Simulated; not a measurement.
# BaLiCl3 (built on the sites of a database entry of BaLiF3): cost and accuracy of phonon frequencies, part 3 of 5

Wanted: the same phonon run on BaLiCl3 (built on the sites of a database entry of BaLiF3) at several levels of theory.

DFT PBEsol, scalar-relativistic, plane waves, PAW (the session's first sound run).

So far, highest frequency on the path or at a solved wavevector (cm⁻¹): step 5 (phonons at this level, cutoff 420 eV, task phonons by …) 381.

The structure was built from a prototype and need not be the compound's stable phase.

## (7) Phonons at this level, cutoff 420 eV, task phonons by linear response (run 2)

Level of this step: DFT LDA, scalar-relativistic, plane waves, PAW.

Phonons at this level's own cell.

input.yaml reads:

```yaml
crystal:
  lattice:
    - [4.7104598587, 0.0, 0.0]
    - [0.0, 4.7104598587, 0.0]
    - [0.0, 0.0, 4.7104598587]
  atoms:
    - { symbol: Ba, position: [0.0, 0.0, 0.0] }
    - { symbol: Li, position: [0.5, 0.5, 0.5] }
    - { symbol: Cl, position: [0.0, 0.5, 0.5] }
    - { symbol: Cl, position: [0.5, 0.5, 0.0] }
    - { symbol: Cl, position: [0.5, 0.0, 0.5] }
kpoints:
  mp_grid: { grid: [4, 4, 4] }
hamiltonian:
  xc: lda
scf:
  occupations: { method: fixed }
output:
  eigenvalues: true
phonons:
  method: dfpt
  dielectric: true
  rigid_motions: translations
  raman: true
  qmesh: [2, 2, 2]
  temperatures: { t_max: 1000, t_step: 50 }
  qpath:
    path:
      - [[0.0, 0.0, 0.0], [0.0, 0.5, 0.0], [0.5, 0.5, 0.0], [0.0, 0.0, 0.0], [0.5, 0.5, 0.5], [0.0, 0.5, 0.0]]
      - [[0.5, 0.5, 0.5], [0.5, 0.5, 0.0]]
    npoints: 10
```

The run is started by

```bash
dft run input.yaml --threads 4 --pin off --max-ram 14336MiB --backend cpu --events-out ev --progress --plain --runs-dir out
```

Numbers of over 12 decimals in the logs are rounded to 6 here.

The program printed:

```text
[...]
Crystal: 5 atoms, lattice volume = 104.518 Å³
Basis set: ecut = 420 eV, 2007 PW (Γ), exchange–correlation on 64×64×64 points (8 copies of the dense FFT grid, shifted against one another)
Bands: 22, of which v1, the nominal top of the filled ones, is band 17 counted from 1 (16 counted from 0)
Symmetry: 48 space group operations
k-points: 30 of 64 (irreducible under 2 space group operations, time reversal used)
[...]
189.68      2             2.6707                 0.0000               —
        211.71      1             1.6699                 0.0000               —
        361.28      2             8.7250                 0.0000               —
        399.80      1             6.1824                 0.0000               —
--- Phonons (arbitrary-q DFPT): 4 irreducible q on the 2×2×2 mesh ---
[...]
interpolated dispersion: 63 rows × 15 modes
[...]
[key lines of the parts left out:]
SCF converged after 8 iterations
Free energy (F): -9124.836049 eV
Fermi energy:    5.088497 eV
```

It took 2 min on 4 threads of Arm Neoverse V1, shared host; peak memory 1.2 GiB; 7.8 min of CPU time.

Without the LO-TO term. Patterns of degenerate modes are one choice out of their space. Modes at Γ, with each element's share of the kinetic energy:

```
mode  frequency (cm⁻¹)  symmetry  Ba %  Li %  Cl %
   1               0.0  acoustic    55     3    42
   2               0.0  acoustic    55     3    42
   3               0.0  acoustic    55     3    42
   4              58.2       T1u    45     3    52
   5              58.2       T1u    45     3    52
   6              58.2       T1u    45     3    52
   7             102.9       T2u     0     0   100
   8             102.9       T2u     0     0   100
   9             102.9       T2u     0     0   100
  10             189.7       T1u     0    18    82
  11             189.7       T1u     0    18    82
  12             189.7       T1u     0    18    82
  13             361.3       T1u     0    76    24
  14             361.3       T1u     0    76    24
  15             361.3       T1u     0    76    24
```

Displacements in mode 5 (58.2 cm⁻¹), the largest set to 1:
```
Ba1 -0.34 -0.57  0.82
Li2  0.36  0.61 -0.88
Cl3  0.41  0.69 -1.00
Cl4  0.41  0.69 -1.00
Cl5  0.41  0.69 -1.00
```

Displacements in mode 11 (189.7 cm⁻¹), the largest set to 1:
```
Ba1  0.00  0.00  0.00
Li2  0.01 -0.33  1.00
Cl3  0.01  0.15 -0.44
Cl4 -0.01  0.15  0.70
Cl5 -0.01 -0.23 -0.44
```

The highest optical mode at the zone centre (no LO-TO term) is 361.3 cm⁻¹, +21.6 cm⁻¹ against the base run, at a volume -5.0 % from the base. Acoustic zeros apart, the lowest mode solved is imaginary, 75.9i cm⁻¹, so the energy falls along it.

## (8) Relaxation at the next level, cutoff 420 eV, spin none (run 2)

PBE is the common GGA; it tends to give cells a little large. The cell is relaxed at this level first, starting from the base cell; the level goes from PBEsol, PAW to PBE, PAW.

This step: DFT PBE, scalar-relativistic, plane waves, PAW.

input.yaml reads:

```yaml
crystal:
  lattice:
    - [4.7920317476, 0.0, 0.0]
    - [0.0, 4.7920317476, 0.0]
    - [0.0, 0.0, 4.7920317476]
  atoms:
    - { symbol: Ba, position: [0.0, 0.0, 0.0] }
    - { symbol: Li, position: [0.5, 0.5, 0.5] }
    - { symbol: Cl, position: [0.0, 0.5, 0.5] }
    - { symbol: Cl, position: [0.5, 0.5, 0.0] }
    - { symbol: Cl, position: [0.5, 0.0, 0.5] }
kpoints:
  mp_grid: { grid: [4, 4, 4] }
hamiltonian:
  xc: pbe
scf:
  occupations: { method: fixed }
output:
  forces: true
  stress: true
  eigenvalues: true
relax:
  adjacent_minimum: "off"
  f_tol: 0.001
  max_steps: 60
  cell: { stress_tol: 0.01 }
```

The program printed:

```text
[...]
Crystal: 5 atoms, lattice volume = 110.042 Å³
Basis set: ecut = 420 eV, 2109 PW (Γ), exchange–correlation on 72×72×72 points (8 copies of the dense FFT grid, shifted against one another)
Bands: 22, of which v1, the nominal top of the filled ones, is band 17 counted from 1 (16 counted from 0)
Symmetry: 48 space group operations
[...]
k-points: 10 of 64
[...]
--- Relaxed structure (4 steps of the walk, 4 accepted, 1 SCFs on fresh bases) ---
[...]
cell:  # Å, volume = 117.5602 Å³
    - [4.898766, 0, 0]
    - [0, 4.898766, 0]
    - [0, 0, 4.898766]
  atoms:
    - { symbol: Ba, position: [0, 0, 0] }
    - { symbol: Li, position: [0.5, 0.5, 0.5] }
    - { symbol: Cl, position: [0, 0.5, 0.5] }
    - { symbol: Cl, position: [0.5, 0.5, 0] }
    - { symbol: Cl, position: [0.5, 0, 0.5] }
[key lines of the parts left out:]
SCF converged after 7 iterations
Free energy (F): -9403.756024 eV
Fermi energy:    4.063635 eV
P = ⅓ Tr σ = 0.0028 GPa (0.028 kbar)
```

Elapsed: 3.2 s, on 4 threads; peak memory 0.41 GiB; 11 s of CPU time.

Relaxation path:

```
step  energy less that of the first step (eV)  largest force component (eV/Å)  pressure (GPa)  volume (Å³)
   1                                   0.0000                          0.0000            2.57       110.04
   2                                  -0.0558                          0.0000            0.29       116.58
   3                                  -0.0566                          0.0000            0.03       117.45
   4                                  -0.0566                          0.0000            0.00       117.56
  5*                                  -0.0567                          0.0000            0.00       117.56
```

Relaxation steps marked * repeat the geometry before them on a plane-wave basis chosen anew for their cell, so energy and pressure can jump there.

The run keeps the 48 symmetry operations that it works with, so distortions that break them were not tested.

```
conventional cell, symmetrised  before  after  change
                         a (Å)   4.792  4.899  +2.2 %
                         b (Å)   4.792  4.899  +2.2 %
                         c (Å)   4.792  4.899  +2.2 %
              volume (Å³/atom)   22.01  23.51  +6.8 %
```

Final coordinates:

```xyz
5
Lattice="4.8988 0.0000 0.0000 0.0000 4.8988 0.0000 0.0000 0.0000 4.8988" Properties=species:S:1:pos:R:3 pbc="T T T"
Ba    0.0000    0.0000    0.0000
Li    2.4494    2.4494    2.4494
Cl    0.0000    2.4494    2.4494
Cl    2.4494    2.4494    0.0000
Cl    2.4494    0.0000    2.4494
```

The volume is 23.51 Å³/atom, +6.8 % against the base level.

The cell grew by 6.8 % in volume.

## (9) Phonons at this level, cutoff 420 eV, task phonons by linear response (run 3)

Phonons at this level's own cell.

input.yaml reads:

```yaml
crystal:
  lattice:
    - [4.8987662348, 0.0, 0.0]
    - [0.0, 4.8987662348, 0.0]
    - [0.0, 0.0, 4.8987662348]
  atoms:
    - { symbol: Ba, position: [0.0, 0.0, 0.0] }
    - { symbol: Li, position: [0.5, 0.5, 0.5] }
    - { symbol: Cl, position: [0.0, 0.5, 0.5] }
    - { symbol: Cl, position: [0.5, 0.5, 0.0] }
    - { symbol: Cl, position: [0.5, 0.0, 0.5] }
kpoints:
  mp_grid: { grid: [4, 4, 4] }
hamiltonian:
  xc: pbe
scf:
  occupations: { method: fixed }
output:
  eigenvalues: true
phonons:
  method: dfpt
  dielectric: true
  rigid_motions: translations
  raman: true
  qmesh: [2, 2, 2]
  temperatures: { t_max: 1000, t_step: 50 }
  qpath:
    path:
      - [[0.0, 0.0, 0.0], [0.0, 0.5, 0.0], [0.5, 0.5, 0.0], [0.0, 0.0, 0.0], [0.5, 0.5, 0.5], [0.0, 0.5, 0.0]]
      - [[0.5, 0.5, 0.5], [0.5, 0.5, 0.0]]
    npoints: 10
```

The program printed:

```text
[...]
Crystal: 5 atoms, lattice volume = 117.560 Å³
Basis set: ecut = 420 eV, 2325 PW (Γ), exchange–correlation on 72×72×72 points (8 copies of the dense FFT grid, shifted against one another)
Bands: 22, of which v1, the nominal top of the filled ones, is band 17 counted from 1 (16 counted from 0)
Symmetry: 48 space group operations
k-points: 30 of 64 (irreducible under 2 space group operations, time reversal used)
[...]
181.10      2             2.2528                 0.0000               —
        196.91      1             0.9484                 0.0000               —
        293.61      2             9.0760                 0.0000               —
        343.96      1             7.0817                 0.0000               —
--- Phonons (arbitrary-q DFPT): 4 irreducible q on the 2×2×2 mesh ---
[...]
interpolated dispersion: 63 rows × 15 modes
[...]
[key lines of the parts left out:]
SCF converged after 9 iterations
Free energy (F): -9403.756024 eV
Fermi energy:    4.063631 eV
```

Wall time 2 min (4 threads); peak memory 1.3 GiB; 7.2 min of CPU time.

Without the LO-TO term. Patterns of degenerate modes are one choice out of their space. Modes at Γ, with each element's share of the kinetic energy:

```
mode  frequency (cm⁻¹)  symmetry  Ba %  Li %  Cl %
   1               0.0  acoustic    55     3    42
   2               0.0  acoustic    55     3    42
   3               0.0  acoustic    55     3    42
   4               5.6       T1u    45     2    53
   5               5.6       T1u    45     2    53
   6               5.6       T1u    45     2    53
   7              81.0       T2u     0     0   100
   8              81.0       T2u     0     0   100
   9              81.0       T2u     0     0   100
  10             181.1       T1u     0    20    80
  11             181.1       T1u     0    20    80
  12             181.1       T1u     0    20    80
  13             293.6       T1u     0    76    24
  14             293.6       T1u     0    76    24
  15             293.6       T1u     0    76    24
```

Displacements in mode 7 (81.0 cm⁻¹), the largest set to 1:
```
Ba1  0.00  0.00  0.00
Li2  0.00  0.00  0.00
Cl3  0.00  0.44 -1.00
Cl4 -0.17 -0.44  0.00
Cl5  0.17  0.00  1.00
```

Displacements in mode 11 (181.1 cm⁻¹), the largest set to 1:
```
Ba1  0.00  0.00 -0.02
Li2  0.01  0.11  1.00
Cl3  0.00 -0.05 -0.40
Cl4  0.00 -0.05  0.69
Cl5  0.00  0.08 -0.40
```

The highest optical mode at the zone centre (no LO-TO term) is 293.6 cm⁻¹, -46.1 cm⁻¹ against the base run, at a volume +6.8 % from the base. Acoustic zeros apart, the lowest mode solved is imaginary, 85.7i cm⁻¹, so the energy falls along it.

## (10) Relaxation at the next level, cutoff 500 eV, spin none

The meta-GGA r2SCAN uses the kinetic energy density and often gives cells nearer experiment than a GGA. The rVV10 kernel adds long-range dispersion to the meta-GGA, which matters where layers or molecules are weakly bound. The cell is relaxed at this level first, starting from the base cell; the level goes from PBEsol, PAW to r2SCAN+rVV10, PAW, with a cutoff of 500 eV. More than one thing changes, so a shift can't be laid on one alone.

This step: DFT r2SCAN+rVV10, scalar-relativistic, plane waves, PAW.

input.yaml reads:

```yaml
crystal:
  lattice:
    - [4.7920317476, 0.0, 0.0]
    - [0.0, 4.7920317476, 0.0]
    - [0.0, 0.0, 4.7920317476]
  atoms:
    - { symbol: Ba, position: [0.0, 0.0, 0.0] }
    - { symbol: Li, position: [0.5, 0.5, 0.5] }
    - { symbol: Cl, position: [0.0, 0.5, 0.5] }
    - { symbol: Cl, position: [0.5, 0.5, 0.0] }
    - { symbol: Cl, position: [0.5, 0.0, 0.5] }
kpoints:
  mp_grid: { grid: [4, 4, 4] }
hamiltonian:
  xc: r2scan
  dispersion: rvv10
scf:
  occupations: { method: fixed }
output:
  forces: true
  stress: true
  eigenvalues: true
relax:
  adjacent_minimum: "off"
  f_tol: 0.001
  max_steps: 60
  cell: { stress_tol: 0.01 }
```

The program printed:

```text
[...]
Crystal: 5 atoms, lattice volume = 110.042 Å³
Basis set: ecut = 500 eV, 2801 PW (Γ), exchange–correlation on 160×160×160 points (64 copies of the dense FFT grid, shifted against one another)
Bands: 22, of which v1, the nominal top of the filled ones, is band 17 counted from 1 (16 counted from 0)
Symmetry: 48 space group operations
[...]
k-points: 10 of 64
[...]
--- Relaxed structure (3 steps of the walk, 3 accepted, 1 SCFs on fresh bases) ---
[...]
cell:  # Å, volume = 112.4577 Å³
    - [4.826842, 0, 0]
    - [0, 4.826842, 0]
    - [0, 0, 4.826842]
  atoms:
    - { symbol: Ba, position: [0, 0, 0] }
    - { symbol: Li, position: [0.5, 0.5, 0.5] }
    - { symbol: Cl, position: [0, 0.5, 0.5] }
    - { symbol: Cl, position: [0.5, 0.5, 0] }
    - { symbol: Cl, position: [0.5, 0, 0.5] }
[key lines of the parts left out:]
SCF converged after 6 iterations
Free energy (F): -9428.763099 eV
Fermi energy:    4.165432 eV
P = ⅓ Tr σ = 0.0010 GPa (0.010 kbar)
```

Run time: 9.2 s. Hardware: 4 threads; peak memory 0.7 GiB; 34 s of CPU time.

Relaxation path:

```
step  energy less that of the first step (eV)  largest force component (eV/Å)  pressure (GPa)  volume (Å³)
   1                                   0.0000                          0.0000            0.93       110.04
   2                                  -0.0067                          0.0000            0.03       112.38
   3                                  -0.0067                          0.0000            0.00       112.46
  4*                                  -0.0069                          0.0000            0.00       112.46
```

Relaxation steps marked * repeat the geometry before them on a plane-wave basis chosen anew for their cell, so energy and pressure can jump there.

The run keeps the 48 symmetry operations that it works with, so distortions that break them were not tested.

```
conventional cell, symmetrised  before  after  change
                         a (Å)   4.792  4.827  +0.7 %
                         b (Å)   4.792  4.827  +0.7 %
                         c (Å)   4.792  4.827  +0.7 %
              volume (Å³/atom)   22.01  22.49  +2.2 %
```

Final coordinates:

```cif
data_structure
_symmetry_space_group_name_H-M 'P 1'
_symmetry_Int_Tables_number 1
_cell_length_a 4.8268
_cell_length_b 4.8268
_cell_length_c 4.8268
_cell_angle_alpha 90.000
_cell_angle_beta 90.000
_cell_angle_gamma 90.000
_cell_volume 112.46
loop_
_atom_site_label
_atom_site_type_symbol
_atom_site_fract_x
_atom_site_fract_y
_atom_site_fract_z
_atom_site_occupancy
Ba1 Ba 0.00000 0.00000 0.00000 1
Li2 Li 0.50000 0.50000 0.50000 1
Cl3 Cl 0.00000 0.50000 0.50000 1
Cl4 Cl 0.50000 0.50000 0.00000 1
Cl5 Cl 0.50000 0.00000 0.50000 1
```

The volume is 22.49 Å³/atom, +2.2 % against the base level.

The cell grew by 2.2 % in volume.

## (11) Phonons at this level, cutoff 500 eV, task phonons by finite displacements

Phonons at this level's own cell. They come from finite displacements.

input.yaml reads:

```yaml
crystal:
  lattice:
    - [4.8268420384, 0.0, 0.0]
    - [0.0, 4.8268420384, 0.0]
    - [0.0, 0.0, 4.8268420384]
  atoms:
    - { symbol: Ba, position: [0.0, 0.0, 0.0] }
    - { symbol: Li, position: [0.5, 0.5, 0.5] }
    - { symbol: Cl, position: [0.0, 0.5, 0.5] }
    - { symbol: Cl, position: [0.5, 0.5, 0.0] }
    - { symbol: Cl, position: [0.5, 0.0, 0.5] }
kpoints:
  mp_grid: { grid: [4, 4, 4] }
hamiltonian:
  xc: r2scan
  dispersion: rvv10
scf:
  occupations: { method: fixed }
output:
  eigenvalues: true
phonons:
  method: fd
  qmesh: [2, 2, 2]
  temperatures: { t_max: 1000, t_step: 50 }
  qpath:
    path:
      - [[0.0, 0.0, 0.0], [0.0, 0.5, 0.0], [0.5, 0.5, 0.0], [0.0, 0.0, 0.0], [0.5, 0.5, 0.5], [0.0, 0.5, 0.0]]
      - [[0.5, 0.5, 0.5], [0.5, 0.5, 0.0]]
    npoints: 10
```

The program printed:

```text
[...]
Crystal: 10 atoms, lattice volume = 224.915 Å³
Basis set: ecut = 500 eV, 5771 PW (Γ), exchange–correlation on 360×360×720 points (729 copies of the dense FFT grid, shifted against one another)
Bands: 44, of which v1, the nominal top of the filled ones, is band 34 counted from 1 (33 counted from 0)
Symmetry: 32 space group operations
k-points: 12 of 32
[...]
rVV10 density: all electrons in the spheres
[...]
symmetry images taken by strict's conditions (phonons.symmetry_images: auto; settled by no image being taken that strict refuses)
[...]
q = [0.0000, 0.0000, 0.0000] (star 1, supercell 1; hermiticity 2.73e-50, symmetrization 8.67e-6): -0.00 -0.00 0.00 57.04 57.04 57.04 105.27 105.27 105.27 195.08 195.08 195.08 334.85 334.85 334.85
[...]
joined force constants: q→R imaginary residual 6.33e-18
[...]
[key lines of the parts left out:]
SCF converged after 2 iterations
Free energy (F): -18857.526189 eV
Fermi energy:    4.165442 eV
```

Wall time 18 min (4 threads); peak memory 9.6 GiB; 73 min of CPU time.

Without the LO-TO term. Patterns of degenerate modes are one choice out of their space. The modes at Γ (shares of kinetic energy by element, %):

```
mode  frequency (cm⁻¹)  symmetry  Ba %  Li %  Cl %
   1               0.0  acoustic    55     3    42
   2               0.0  acoustic    55     3    42
   3               0.0  acoustic    55     3    42
   4              57.0       T1u    45     2    52
   5              57.0       T1u    45     2    52
   6              57.0       T1u    45     2    52
   7             105.3       T2u     0     0   100
   8             105.3       T2u     0     0   100
   9             105.3       T2u     0     0   100
  10             195.1       T1u     0    19    81
  11             195.1       T1u     0    19    81
  12             195.1       T1u     0    19    81
  13             334.9       T1u     0    76    24
  14             334.9       T1u     0    76    24
  15             334.9       T1u     0    76    24
```

The highest optical mode at the zone centre (no LO-TO term) is 334.9 cm⁻¹, -4.8 cm⁻¹ against the base run, at a volume +2.2 % from the base. Acoustic zeros apart, the lowest mode solved is imaginary, 75.3i cm⁻¹, so the energy falls along it.

(Continued in part 4 of 5.)

[Logs are printed without paths, hosts, clocks, repeated set-up lines and the standing remarks that a program may print on its own settings, such as how far it seeks lower states.]

[Hosts, paths, dates, database ids (printed as entryN), source tags and the programs' standing remarks are cut or masked in the printed files.]
